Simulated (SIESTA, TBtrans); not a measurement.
# Transport through 3 atomic layers of Ge(001) between CoSi2(001) leads (relaxed at zero bias, lead layers held), part 2 of 3

Which level of theory is enough for the transmission of 3 atomic layers of Ge(001) between CoSi2(001) leads (relaxed at zero bias, lead layers held)? The current runs along the third cell vector; the first and last atoms are layers of the leads.

SIESTA 5.4.2 and TBtrans 5.4.2; PBE, numerical atomic orbitals (DZP), PseudoDojo norm-conserving files converted to PSML; other levels are named step by step (the session's first sound run).

So far. Step 2 (Relaxing the channel): The path lists 10 of the run's 11 geometries; the energy of the last one is missing from the table. From the first geometry to the last the energy changes by -1.19 eV. Step 3 (One principal layer of the lead): SIESTA lists orbital radii in bohr. The longest on the lead's atoms, 6.84 bohr, is 3.62 Å, so two such orbitals overlap up to 7.24 Å; the nearest atoms of layers two apart are 12.30 Å apart.

### Step 4. Self-consistent junction, 0 V, case PBE, DZP, periodic

This step: PBE, numerical atomic orbitals (DZP), PseudoDojo norm-conserving files converted to PSML; periodic run of the junction (SIESTA 5.4.2).

System of this step: 3 atomic layers of Ge(001) between CoSi2(001) leads as built, then relaxed. The cell holds 41 atoms: 12 Co, 26 Si and 3 Ge. Cell: a = 3.818 Å, b = 3.818 Å, c = 38.342 Å, α = 90.0°, β = 90.0°, γ = 90.0°. Regions: left electrode layer, 12 atoms (4 Co and 8 Si); scattering region, 17 atoms (4 Co, 10 Si and 3 Ge); right electrode layer, 12 atoms (4 Co and 8 Si). The structure's axis is c.

The junction runs as a periodic cell, and its Hamiltonian is saved for the transmission.

File DEV.fdf:

```
SystemLabel DEV
NumberOfAtoms 41
NumberOfSpecies 3
%block ChemicalSpeciesLabel
  1 27 Co
  2 14 Si
  3 32 Ge
%endblock ChemicalSpeciesLabel
LatticeConstant 1.0 Ang
%block LatticeVectors
  3.818377 0.000000 0.000000
  0.000000 3.818377 0.000000
  0.000000 0.000000 38.342000
%endblock LatticeVectors
AtomicCoordinatesFormat Ang
%block AtomicCoordinatesAndAtomicSpecies
  0.000000 0.000000 0.675000 1
  1.909188 0.000000 2.025000 2
  0.000000 1.909188 2.025000 2
  1.909188 1.909188 3.375000 1
  1.909188 0.000000 4.725000 2
  0.000000 1.909188 4.725000 2
  0.000000 0.000000 6.075000 1
  1.909188 0.000000 7.425000 2
  0.000000 1.909188 7.425000 2
  1.909188 1.909188 8.775000 1
  1.909188 0.000000 10.125000 2
  0.000000 1.909188 10.125000 2
  -0.000000 -0.000000 11.404608 1
  1.909188 -0.000000 12.639480 2
  -0.000000 1.909188 12.669452 2
  1.909188 1.909188 14.025042 1
  1.909188 -0.000000 15.152943 2
  -0.000000 1.909188 15.288334 2
  -0.000000 0.000000 16.893860 3
  1.909188 -0.000000 18.495978 3
  1.909188 1.909188 20.098862 3
  1.909189 -0.000000 21.850370 2
  -0.000000 1.909189 21.708977 2
  0.000000 0.000000 22.975264 1
  1.909188 0.000000 24.383444 2
  -0.000000 1.909189 24.350758 2
  1.909188 1.909189 25.626376 1
  1.909188 -0.000000 26.947222 2
  -0.000000 1.909188 26.936343 2
  0.000000 0.000000 28.217000 1
  1.909188 0.000000 29.567000 2
  0.000000 1.909188 29.567000 2
  1.909188 1.909188 30.917000 1
  1.909188 0.000000 32.267000 2
  0.000000 1.909188 32.267000 2
  0.000000 0.000000 33.617000 1
  1.909188 0.000000 34.967000 2
  0.000000 1.909188 34.967000 2
  1.909188 1.909188 36.317000 1
  1.909188 0.000000 37.667000 2
  0.000000 1.909188 37.667000 2
%endblock AtomicCoordinatesAndAtomicSpecies
XC.Functional GGA
XC.Authors PBE
PAO.BasisSize DZP
PAO.EnergyShift 0.01 Ry
PAO.SplitNorm 0.15
Mesh.Cutoff 300 Ry
ElectronicTemperature 300 K
Spin non-polarized
MaxSCFIterations 200
SCF.MustConverge true
SCF.DM.Tolerance 0.0001
SCF.H.Tolerance 0.001 eV
SCF.Mixer.Method Pulay
SCF.Mixer.Weight 0.05
SCF.Mixer.History 10
WriteMullikenPop 1
%block kgrid.MonkhorstPack
  8 0 0 0.0
  0 8 0 0.0
  0 0 2 0.0
%endblock kgrid.MonkhorstPack
%block TS.Elecs
  Left
  Right
%endblock TS.Elecs
%block TS.Elec.Left
  HS ELEC.TSHS
  DM-init bulk
  chemical-potential Left
  semi-inf-direction -A3
  electrode-position 1
  bulk true
  Eta 0.0001 eV
  Out-of-core true
  tbt.Out-of-core false
%endblock TS.Elec.Left
%block TS.Elec.Right
  HS ELEC.TSHS
  DM-init bulk
  chemical-potential Right
  semi-inf-direction +A3
  electrode-position end -1
  bulk true
  Eta 0.0001 eV
  Out-of-core true
  tbt.Out-of-core false
%endblock TS.Elec.Right
%block TS.ChemPots
  Left
  Right
%endblock TS.ChemPots
%block TS.ChemPot.Left
  mu V/2
  contour.eq
    begin
      C-Left
      T-Left
    end
%endblock TS.ChemPot.Left
%block TS.Contour.C-Left
  part circle
  from -120.0 eV + V/2 to -10 kT + V/2
  points 40
  method g-legendre
%endblock TS.Contour.C-Left
%block TS.Contour.T-Left
  part tail
  from prev to inf
  points 10
  method g-fermi
%endblock TS.Contour.T-Left
%block TS.ChemPot.Right
  mu -V/2
  contour.eq
    begin
      C-Right
      T-Right
    end
%endblock TS.ChemPot.Right
%block TS.Contour.C-Right
  part circle
  from -120.0 eV - V/2 to -10 kT - V/2
  points 40
  method g-legendre
%endblock TS.Contour.C-Right
%block TS.Contour.T-Right
  part tail
  from prev to inf
  points 10
  method g-fermi
%endblock TS.Contour.T-Right
TS.Elecs.Neglect.Principal true
TS.Contours.Eq.Pole 2.5 eV
%block TS.Contours.nEq
  neq
%endblock TS.Contours.nEq
%block TS.Contour.nEq.neq
  part line
  from -|V|/2 - 5 kT to |V|/2 + 5 kT
  delta 0.02 eV
  method mid-rule
%endblock TS.Contour.nEq.neq
Diag.ParallelOverK true
SaveElectrostaticPotential true
DM.UseSaveDM true
SolutionMethod diagon
TS.HS.Save true
```

Run with:

```sh
$ OMP_NUM_THREADS=1 mpirun -n 4 siesta DEV.fdf > periodic.scf0.out
```

What it wrote:

```text
[set-up: chosen lines alone; mixer, timer, moment and ruler lines and repeats of a warning are left out throughout]
                           *  WELCOME TO SIESTA  *
reinit: Reading from file DEV.fdf
reinit: System Label: DEV
Semicore shell(s) with  8 electrons included in the valence for Co
Semicore shell(s) with 10 electrons included in the valence for Ge
# WARNING: This information might be incomplete!
siesta: System type = bulk
initatomlists: Number of atoms, orbitals, and projectors:     41   620   738
redata: Spin configuration                          = none
redata: Mesh Cutoff                                 =   300.0000 Ry
redata: Max. number of SCF Iter                     =      200
Total number of electrons:   350.000000
siesta: k-grid: Number of k-points = 77
Attempting to read DM from file... Failed...
InitMesh: MESH = 40 x 40 x 400 = 640000
InitMesh: Mesh cutoff (required, used) =   300.000   300.796 Ry
[...]
iscf     Eharris(eV)        E_KS(eV)     FreeEng(eV)     dDmax    Ef(eV) dHmax(eV)
   scf:    1   -59479.485384   -60049.542280   -60049.582736  1.631518 -3.512287 42.189184
   scf:    2   -60187.636760   -60156.047520   -60156.089481  0.259152 -3.910518 55.922462
   scf:    3   -60122.666196   -60181.345621   -60181.374589  0.105809 -4.035493 38.317184
   scf:    4   -60273.044239   -60241.118207   -60241.146474  0.090058 -4.350848 14.837599
   scf:    5   -60236.548974   -60243.510704   -60243.546365  0.025230 -4.404358 19.275503
   scf:    6   -60250.675104   -60250.004469   -60250.037466  0.025495 -4.491510  7.170481
   scf:    7   -60250.845576   -60250.579541   -60250.611405  0.016450 -4.520857  4.561065
   scf:    8   -60251.068661   -60251.040595   -60251.073282  0.020340 -4.523907  2.159447
   scf:    9   -60250.095887   -60250.892918   -60250.924178  0.027794 -4.528508  5.345862
   scf:   10   -60251.551996   -60251.304966   -60251.336990  0.008547 -4.527255  2.323158
   scf:   11   -60251.792790   -60251.615521   -60251.648189  0.035865 -4.525433  0.906356
   scf:   12   -60251.823787   -60251.735105   -60251.768033  0.029446 -4.524865  0.968738
   scf:   13   -60251.782984   -60251.764926   -60251.797822  0.011255 -4.525563  0.278845
   scf:   14   -60251.770716   -60251.767983   -60251.800882  0.002424 -4.525084  0.158073
   scf:   15   -60251.775365   -60251.771978   -60251.804864  0.004893 -4.524303  0.070149
   scf:   16   -60251.773916   -60251.773025   -60251.805919  0.002630 -4.523581  0.061732
   scf:   17   -60251.773583   -60251.773320   -60251.806209  0.000864 -4.523306  0.051664
   scf:   18   -60251.773635   -60251.773501   -60251.806390  0.000930 -4.522790  0.037343
   scf:   19   -60251.773545   -60251.773525   -60251.806415  0.000221 -4.522732  0.037739
   scf:   20   -60251.773576   -60251.773552   -60251.806447  0.000266 -4.522556  0.028254
   scf:   21   -60251.773589   -60251.773574   -60251.806477  0.000417 -4.522325  0.013050
   scf:   22   -60251.773586   -60251.773581   -60251.806491  0.000391 -4.522134  0.010933
   scf:   23   -60251.773581   -60251.773582   -60251.806495  0.000191 -4.522001  0.009716
   scf:   24   -60251.773581   -60251.773581   -60251.806495  0.000053 -4.521973  0.007159
   scf:   25   -60251.773578   -60251.773580   -60251.806496  0.000098 -4.521891  0.003574
   scf:   26   -60251.773580   -60251.773580   -60251.806497  0.000027 -4.521867  0.002961
   scf:   27   -60251.773580   -60251.773580   -60251.806497  0.000024 -4.521849  0.001828
   scf:   28   -60251.773582   -60251.773581   -60251.806498  0.000073 -4.521811  0.001451
   scf:   29   -60251.773581   -60251.773581   -60251.806498  0.000028 -4.521787  0.000549
SCF Convergence by DM+H criterion
max |DM_out - DM_in|         :     0.0000278788
max |H_out - H_in|      (eV) :     0.0005487550
SCF cycle converged after 29 iterations
[...]
siesta: E_KS(eV) =           -60251.7736
[...]
Max    0.859266    constrained
[...]
siesta: Final energy (eV):
siesta:  Band Struct. =   -9748.747883
siesta:       Kinetic =   28803.007624
siesta:       Hartree =   22648.267740
siesta:         Edftu =       0.000000
siesta:       Eso     =       0.000000
siesta:    Ext. field =       0.000000
siesta:         Exch. =  -11412.905891
siesta:         Corr. =    -666.075643
siesta:     Bulk bias =       0.000000
siesta:   Exch.-corr. =  -12078.981534
siesta:  Ion-electron =  -74582.422832
siesta:       Ion-ion =  -25041.644579
siesta:       Ekinion =       0.000000
siesta: D3 dispersion =       0.000000
siesta:         Total =  -60251.773581
siesta:         Fermi =      -4.521787
[...]
WARNING: BASIS_ENTHALPY and BASIS_HARRIS_ENTHALPY files are deprecated. They will be removed in future releases.
[...]
Job completed
Job completed
```

The job ended after 7.9 min (4 MPI ranks of Arm Neoverse V2, shared host; peak memory 1.7 GiB).

Numbers from this step:

```yaml
free_energy: -60251.8065 eV
fermi_energy: -4.522 eV
orbitals: 620
lead_step: -0.06442 eV
```

This run is periodic; the leads' self-energies come in only at the next step. Counted from each run's Fermi level, the end layer's on-site energies lie 0.064 eV from those of the bulk electrode, a step that scatters a little.

### Step 5. T(E) at 0 V, case PBE, DZP, periodic

This step: PBE, numerical atomic orbitals (DZP), PseudoDojo norm-conserving files converted to PSML; Hamiltonian of the periodic cell between leads' self-energies (TBtrans 5.4.2).

T(E) comes from the Green function of the saved Hamiltonian with both leads attached, energy by energy.

File TBT.fdf:

```
TS.Voltage 0 eV
TBT.HS DEV.TSHS
%block TBT.k
  14 0 0 0.0
  0 14 0 0.0
  0 0 1 0.0
%endblock TBT.k
%block TBT.Contour.line
  from -1.02 eV to 1.02 eV
  delta 0.04 eV
  method mid-rule
%endblock TBT.Contour.line
TBT.T.Bulk true
TBT.DOS.Gf true
TBT.T.Eig 0
TBT.Elecs.Eta 0.0001 eV
%include DEV.fdf
```

Run with:

```sh
$ OMP_NUM_THREADS=1 mpirun -n 4 tbtrans TBT.fdf > periodic.tbt0.out
```

What it wrote:

```text
[set-up: chosen lines alone; mixer, timer, moment and ruler lines and repeats of a warning are left out throughout]
                           *  WELCOME TO TBtrans  *
reinit: Reading from file TBT.fdf
reinit: System Label: DEV
tbt: Number of transport k-points = 100
tbt: Electronic temperature (reference)             =  300.0000 K
tbt: No applied bias
tbt:           >> Electrodes <<
tbt: >> Left
tbt:   Chemical shift                               =    0.000000 eV
tbt:   Electronic temperature                       =  300.000000 K
tbt:   Electrode self-energy imaginary Eta          =  0.1000E-03 eV
tbt: >> Right
tbt:   Chemical shift                               =    0.000000 eV
tbt:   Electronic temperature                       =  300.000000 K
tbt:   Electrode self-energy imaginary Eta          =  0.1000E-03 eV
ts:              >> TBtrans contour <<
 Left principal cell is perfect!
 Right principal cell is perfect!
Region (17): [A]-device
  [ 13 -- 29 ]
  [ 1 -- 12 ]
  [ 13 -- 19 ]
  [ 30 -- 41 ]
  [ 21 -- 29 ]
Region (3): [TRI] device region
tbt: [memory] sum of electrode and sparse: 26.734 MB
tbt: Estimated file size of DEV.TBT.nc: 12.131 MB
[...]
Currents (ensure entire Fermi function window):
Left -> Right, V [V] / I [A]:  0.00000     V /  0.00000     A
Left -> Right, V [V] / P [W]:  0.00000     V /  0.00000     W
```

Wall time 8.6 min (4 MPI ranks); peak memory 0.3 GiB.

This step gave:

```yaml
transmission_at_the_fermi_level: 0.4717
open_channels_of_the_lead: 1.545
conductance: 0.4743 G₀
conductance_per_area: 2.52e14 S/m²
```

One spin. The transmission by energy, zero at the Fermi level:

```csv
energy (eV),transmission
-1.000,0.486
-0.920,0.491
-0.800,0.528
-0.760,0.538
-0.720,0.493
-0.680,0.526
-0.600,0.487
-0.520,0.579
-0.480,0.581
-0.440,0.579
-0.320,0.560
-0.240,0.530
-0.160,0.468
-0.040,0.468
0.000,0.472
0.040,0.482
0.080,0.492
0.160,0.474
0.240,0.469
0.320,0.436
0.440,0.432
0.520,0.386
0.600,0.374
0.720,0.352
0.800,0.337
0.920,0.236
1.000,0.242
```

At the mean Fermi level; k in fractions of b1, b2. Transmission by k, the first 40 of 100 rows:

```csv
k1,k2,weight,t
-0.4286,0,0.0102,8.10e-5
-0.3571,0,0.0102,0.3414
-0.2857,0,0.0102,0.5687
-0.2143,0,0.0102,1.194
-0.1429,0,0.0102,1.893
-0.07143,0,0.0102,1.903
0,0,0.005102,1.91
0.5,0,0.005102,1.93e-4
-0.4286,0.07143,0.0102,0.07452
-0.3571,0.07143,0.0102,0.504
-0.2857,0.07143,0.0102,0.7439
-0.2143,0.07143,0.0102,1.13
-0.1429,0.07143,0.0102,1.466
-0.07143,0.07143,0.0102,1.865
0,0.07143,0.0102,1.99
0.07143,0.07143,0.0102,1.865
0.1429,0.07143,0.0102,1.466
0.2143,0.07143,0.0102,1.13
0.2857,0.07143,0.0102,0.7439
0.3571,0.07143,0.0102,0.504
0.4286,0.07143,0.0102,0.07452
0.5,0.07143,0.0102,2.77e-4
-0.4286,0.1429,0.0102,0.007604
-0.3571,0.1429,0.0102,0.1158
-0.2857,0.1429,0.0102,0.9517
-0.2143,0.1429,0.0102,1.22
-0.1429,0.1429,0.0102,1.464
-0.07143,0.1429,0.0102,1.434
0,0.1429,0.0102,1.819
0.07143,0.1429,0.0102,1.434
0.1429,0.1429,0.0102,1.464
0.2143,0.1429,0.0102,1.22
0.2857,0.1429,0.0102,0.9517
0.3571,0.1429,0.0102,0.1158
0.4286,0.1429,0.0102,0.007604
0.5,0.1429,0.0102,3.64e-11
-0.4286,0.2143,0.0102,1.61e-10
-0.3571,0.2143,0.0102,0.02539
-0.2857,0.2143,0.0102,0.1654
-0.2143,0.2143,0.0102,0.7534
```

Mulliken DOS an atom, one spin over height of the atomic layer and energy from the Fermi level.

Values in states/eV, 22 rows by 12 columns, each cell a mean:
```
0.09 0.05 0.12 0.07 0.08 0.10 0.08 0.07 0.12 0.06 0.08 0.05
0.08 0.05 0.09 0.05 0.06 0.06 0.06 0.05 0.09 0.05 0.07 0.05
0.09 0.06 0.12 0.06 0.06 0.06 0.06 0.06 0.13 0.07 0.09 0.06
0.10 0.05 0.14 0.18 0.13 0.09 0.12 0.13 0.13 0.06 0.10 0.06
0.10 0.05 0.11 0.12 0.10 0.09 0.11 0.13 0.13 0.05 0.09 0.05
0.12 0.06 0.12 0.14 0.12 0.11 0.12 0.13 0.13 0.08 0.13 0.07
0.13 0.06 0.13 0.13 0.12 0.10 0.11 0.13 0.13 0.06 0.13 0.07
0.15 0.06 0.11 0.10 0.09 0.07 0.09 0.10 0.11 0.06 0.15 0.07
0.19 0.07 0.14 0.12 0.11 0.08 0.11 0.13 0.14 0.07 0.18 0.08
0.19 0.07 0.13 0.11 0.10 0.07 0.10 0.11 0.13 0.07 0.19 0.08
0.22 0.08 0.15 0.14 0.12 0.10 0.11 0.13 0.15 0.08 0.22 0.09
0.23 0.07 0.13 0.10 0.09 0.08 0.09 0.10 0.13 0.08 0.24 0.09
0.28 0.08 0.14 0.09 0.08 0.08 0.08 0.09 0.15 0.09 0.28 0.10
0.32 0.09 0.17 0.10 0.09 0.10 0.09 0.10 0.17 0.09 0.31 0.12
0.35 0.09 0.17 0.10 0.09 0.10 0.09 0.10 0.17 0.10 0.37 0.12
0.42 0.11 0.21 0.11 0.10 0.13 0.10 0.12 0.23 0.11 0.42 0.14
0.49 0.12 0.22 0.11 0.10 0.12 0.10 0.10 0.22 0.13 0.52 0.17
0.53 0.12 0.20 0.10 0.09 0.11 0.09 0.10 0.19 0.12 0.54 0.15
0.67 0.15 0.27 0.12 0.11 0.14 0.10 0.11 0.26 0.14 0.65 0.18
0.68 0.14 0.33 0.10 0.09 0.12 0.09 0.10 0.31 0.13 0.62 0.16
0.62 0.13 0.35 0.11 0.10 0.14 0.10 0.12 0.35 0.12 0.60 0.14
0.92 0.20 0.72 0.15 0.12 0.16 0.13 0.16 0.73 0.20 0.93 0.21
```
Columns: height of the atomic layer (Å) from 11.4 to 26.9 (not evenly spaced); rows upwards: energy from the Fermi level (eV) from -1 to 1.

One spin. The open channels of the lead by energy, zero at the Fermi level:

```csv
energy (eV),open channels of the lead
-1.000,1.78
-0.920,1.76
-0.800,1.94
-0.720,1.92
-0.600,2.08
-0.520,2.24
-0.440,2.09
-0.320,1.89
-0.240,1.69
-0.160,1.61
-0.040,1.54
0.000,1.54
0.040,1.54
0.160,1.36
0.240,1.24
0.320,1.18
0.440,1.16
0.520,1.10
0.600,0.913
0.720,0.877
0.800,0.918
0.920,0.673
1.000,0.673
```

One spin; device region. The density of states, device by energy, zero at the Fermi level; read off at these points:

energy (eV), density of states, device (states/eV) and a bar from the least value:
```
   -1.000       8.01 ##############################
   -0.920       3.69 ############
   -0.840       3.64 ############
   -0.800       3.41 ###########
   -0.720       3.34 ##########
   -0.680       3.97 #############
   -0.600       2.81 ########
   -0.520       3.24 ##########
   -0.440       3.05 #########
   -0.320       2.33 ######
   -0.240       2.26 ######
   -0.160       2.07 #####
   -0.040       1.84 ####
    0.000       1.86 ####
    0.040       2.22 ######
    0.160       1.77 ####
    0.240       1.98 #####
    0.320       1.52 ###
    0.440       1.78 ####
    0.480       2.35 ######
    0.520       1.26 #
    0.600       1.67 ###
    0.720       2.10 #####
    0.800       1.30 ##
    0.920       0.91 
    1.000       1.65 ###
```

The conductance is 0.474 G0. By hand: With G0 = 2e²/h = 77.48 µS, G = 0.474 × 77.48 µS = 36.7 µS, a resistance of 27.2 kΩ a cell. Per area that is a resistance of 0.00397 Ω µm², or 2.75 fΩ m² once the contact resistance of the lead's 1.539 channels (thermal mean) is taken off.

### Step 6. The junction at zero bias, case basis SZP

This step: PBE, numerical atomic orbitals (SZP), PseudoDojo norm-conserving files converted to PSML; periodic run of the junction (SIESTA 5.4.2).

Changed here: basis SZP. A smaller basis is cheaper as a rule and a larger one more complete; the conductance shows what that is worth. The electrode was run again at this level first.

DEV.fdf, as its differences from that of step 4:

```diff
@@ -60,3 +60,3 @@
 XC.Authors PBE
-PAO.BasisSize DZP
+PAO.BasisSize SZP
 PAO.EnergyShift 0.01 Ry
```

Run with:

```sh
$ OMP_NUM_THREADS=1 mpirun -n 4 siesta DEV.fdf > szp.scf0.out
```

What it wrote:

```text
[...]
initatomlists: Number of atoms, orbitals, and projectors:     41   432   738
siesta: k-grid: Number of k-points = 77
Attempting to read DM from file... Failed...
InitMesh: MESH = 40 x 40 x 400 = 640000
[...]
iscf     Eharris(eV)        E_KS(eV)     FreeEng(eV)     dDmax    Ef(eV) dHmax(eV)
[...]
scf:   25   -60241.183904   -60241.183905   -60241.217577  0.000015 -4.469078  0.001760
   scf:   26   -60241.183903   -60241.183904   -60241.217578  0.000035 -4.469066  0.001510
   scf:   27   -60241.183904   -60241.183904   -60241.217578  0.000016 -4.469058  0.001197
   scf:   28   -60241.183904   -60241.183904   -60241.217578  0.000017 -4.469050  0.000891
[...]
SCF Convergence by DM+H criterion
max |DM_out - DM_in|         :     0.0000166826
max |H_out - H_in|      (eV) :     0.0008908406
SCF cycle converged after 28 iterations
siesta:         Total =  -60241.183904
siesta:         Fermi =      -4.469050
Job completed
```

Elapsed: 3.3 min, on 4 MPI ranks; peak memory 1.4 GiB.

This step gave:

| Quantity | Value |
| --- | --- |
| free energy | -60241.2176 eV |
| Fermi energy | -4.469 eV |
| orbitals | 432 |
| lead step | -0.07051 eV |

Counted from each run's Fermi level, the end layer's on-site energies lie 0.071 eV from those of the bulk electrode, a step that scatters a little. The largest force on an atom between the electrode layers is 0.66 eV/Å.

(Continued in part 3 of 3.)

[Logs are printed without paths, hosts, clocks, repeated set-up lines and the standing remarks that a program may print on its own settings, such as how far it seeks lower states.]

[Hosts, paths, dates, database ids (printed as entryN), source tags and the programs' standing remarks are cut or masked in the printed files.]

[The hand estimate by Mott's formula is printed only where it lies within 25 % of the full integral.]
